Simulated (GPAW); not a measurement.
# 1T-CaI2 monolayer in an electric field, part 2 of 2

How does 1T-CaI2 monolayer screen a perpendicular field?

GPAW 26.7.0; GPAW, PAW setups; layer in a repeated cell with vacuum, relaxation of atoms and in-plane cell (the session's first sound run).

So far. Step 8 (In a field): The dipole is now 0.0502 e Å, against 3.2e-4 in the run without a field.

## (9) In a field (continued)

Level of this step: GPAW, PAW setups; slab in vacuum (GPAW).

Table of electrostatic potential energy of an electron (without an applied field's), less the Fermi level, planar mean by z:

```tsv
z (Å)	electrostatic potential energy of an electron (without an applied field's), less the Fermi level, planar mean (eV)
0.0	4.66
0.5	5.16
1.0	5.16
1.5	5.16
2.0	5.16
2.5	5.16
3.0	5.16
3.5	5.16
4.0	5.16
4.5	5.13
5.0	5.03
5.5	4.60
6.0	2.76
6.5	-3.69
7.0	-11.6
7.5	-5.51
8.0	-1.99
8.5	-6.17
9.0	-6.64
9.5	-2.30
10.0	-5.34
10.5	-12.3
11.0	-5.18
11.5	1.64
12.0	3.58
12.5	4.03
13.0	4.12
13.5	4.14
14.0	4.15
14.5	4.15
15.0	4.15
15.5	4.15
16.0	4.15
16.5	4.15
17.0	4.15
```

The dipole is now 0.100 e Å, against 3.2e-4 in the run without a field.

## (10) In a field

Input file run.py:

```python
import json
import numpy as np
from ase import Atoms
from gpaw import GPAW, PW
from gpaw.external import ConstantElectricField

slab = Atoms(
    ['I', 'Ca', 'I'],
    positions=[
        [2.27271, 1.31215, 7.00000],
        [0.00000, -0.00000, 8.76841],
        [0.00000, 2.62429, 10.53681]],
    cell=[[4.54542, 0.0, 0.0], [-2.27271, 3.93645, 0.0], [0.0, 0.0, 17.5368]],
    pbc=[True, True, False])

slab.calc = GPAW(mode=PW(400), xc='PBE', kpts={'size': (9, 9, 1), 'gamma': True},
                 occupations={'name': 'fermi-dirac', 'width': 0.05}, nbands='160%',
                 convergence={'density': 1e-05}, maxiter=200,
                 poissonsolver={'dipolelayer': 'xy'},
                 external=ConstantElectricField(0.3, [0, 0, 1]),
                 symmetry={'tolerance': 1e-3}, txt='slab.txt')
result = {}
energy = slab.get_potential_energy()
fermi = slab.calc.get_fermi_level()
v = slab.calc.get_electrostatic_potential().mean((0, 1)) - fermi
n = slab.calc.get_pseudo_density().mean((0, 1))
L = slab.cell[2, 2]
z = np.arange(len(v)) * L / len(v)
low, high = slab.positions[:, 2].min(), slab.positions[:, 2].max()
below, above = np.interp([low - 4.8, high + 4.8], z, v)
slopes = [np.interp(x, z, np.gradient(v, z)) for x in (low - 4.8, high + 4.8)]
eps = np.array([[slab.calc.get_eigenvalues(k, s) for k in range(len(slab.calc.get_ibz_k_points()))]
                for s in range(slab.calc.get_number_of_spins())]) - fermi
top, bottom = eps[eps < 0].max(), eps[eps > 0].min()
dipole = slab.get_dipole_moment()[2]
print(f'energy {energy:.4f} eV, Fermi level {fermi:.4f} eV, dipole {dipole:.5f} e A')
print(f'potential 4.8 A off the faces, from the Fermi level: lower {below:.4f} eV, upper {above:.4f} eV')
print(f'slope of the potential there: lower {slopes[0]:.5f}, upper {slopes[1]:.5f} eV/A')
print(f'nearest levels on the mesh: {top:.4f} and {bottom:.4f} eV')
print('magnetic moment', round(slab.get_magnetic_moment(), 3))
result.update(energy=energy, fermi=fermi, dipole=dipole, below=below, above=above, slopes=slopes, edges=[top, bottom],
              z=z.tolist(), v=v.tolist(), n=n.tolist(), positions=slab.positions.tolist(),
              forces=slab.get_forces(apply_constraint=False).tolist(), moments=slab.get_magnetic_moments().tolist())
json.dump(result, open('result.json', 'w'))
```

Started as:

```console
$ OMP_NUM_THREADS=1 OPENBLAS_NUM_THREADS=1 python run.py
```

The program printed:

```text
energy -9.9690 eV, Fermi level -1.4150 eV, dipole 0.15068 e A
potential 4.8 A off the faces, from the Fermi level: lower 5.4195 eV, upper 3.8957 eV
slope of the potential there: lower -0.00019, upper 0.00008 eV/A
nearest levels on the mesh: -2.0824 and 1.8443 eV
magnetic moment 0.0
```

Elapsed: 43 s, on 1 thread of AMD EPYC 9R14 (Zen 4), shared host; peak memory 0.31 GiB.

The electrostatic potential energy of an electron (without an applied field's), less the Fermi level, planar mean by z:

z (Å), electrostatic potential energy of an electron (without an applied field's), less the Fermi level, planar mean (eV) and a bar from the least value:
```
        0        4.7 #############################
        1        5.4 ##############################
        2        5.4 ##############################
        3        5.4 ##############################
        4        5.4 ##############################
        5        5.3 ##############################
        6        3.0 ##########################
        7      -11.5 
        8       -1.9 #################
        9       -6.7 #########
       10       -5.4 ###########
       11       -5.4 ###########
       12        3.3 ##########################
       13        3.9 ###########################
       14        3.9 ###########################
       15        3.9 ###########################
       16        3.9 ###########################
       17        3.9 ###########################
```

The dipole is now 0.151 e Å, against 3.2e-4 in the run without a field.

## (11) The series

The members are put on one axis.

This step: induced dipole against applied field (GPAW 26.7.0).

Table of dipole along the normal by field:

```tsv
field (V/Å)	dipole along the normal (e·Å)
-0.200	-0.100
-0.100	-0.0502
-0.050	-0.0251
0.000	3.2e-4
0.050	0.0251
0.100	0.0502
0.200	0.100
0.300	0.151
```

## (12) Summary of results

| Property | Result |
| --- | --- |
| work function, both faces (Fermi level placed in the gap by the smearing) | 4.29 eV |
| ionisation energy from the upper face (highest filled level on the mesh) | 6.75 eV |
| electron affinity from the upper face (lowest empty Kohn-Sham level on the mesh) | 2.81 eV |
| dipole along the normal | 3.2e-4 e Å, near the numerical noise |
| induced dipole per field | 0.502 e Å per V/Å |
| out-of-plane polarisability per area, α/(ε0 A) | 5.08 Å |

In words: The field induces 0.502 e Å per V/Å, a polarisable thickness α/(ε0 A) of 5.08 Å beside 3.54 Å between the outermost nuclei. A perfect conductor would give the distance between its two image planes; a dielectric of thickness t gives t(1 - 1/ε). The levels nearest the Fermi level on the mesh lie 3.94 eV apart, so the slab is gapped there: the smearing puts the Fermi level inside the gap, and from either face the ionisation energy is the work function plus 2.5 eV. Both are Kohn-Sham levels on the mesh, and semilocal gaps are too small, so the affinity tends to come out too large and the ionisation energy too small. The induced dipole is linear in the field over this range. With elements this heavy, spin-orbit coupling can move band edges by tenths of an eV. The small printed dipole stands for a step of -3.2 meV from the lower to the upper face, and the probes find -1.7 meV; values this small are near the numerical noise of both. The layer's cell and atoms come from the relaxation; spin-orbit coupling and temperature are left out.

[Logs are printed without paths, hosts, clocks, repeated set-up lines and the standing remarks that a program may print on its own settings, such as how far it seeks lower states.]

[Hosts, paths, dates, database ids (printed as entryN), source tags and the programs' standing remarks are cut or masked in the printed files.]
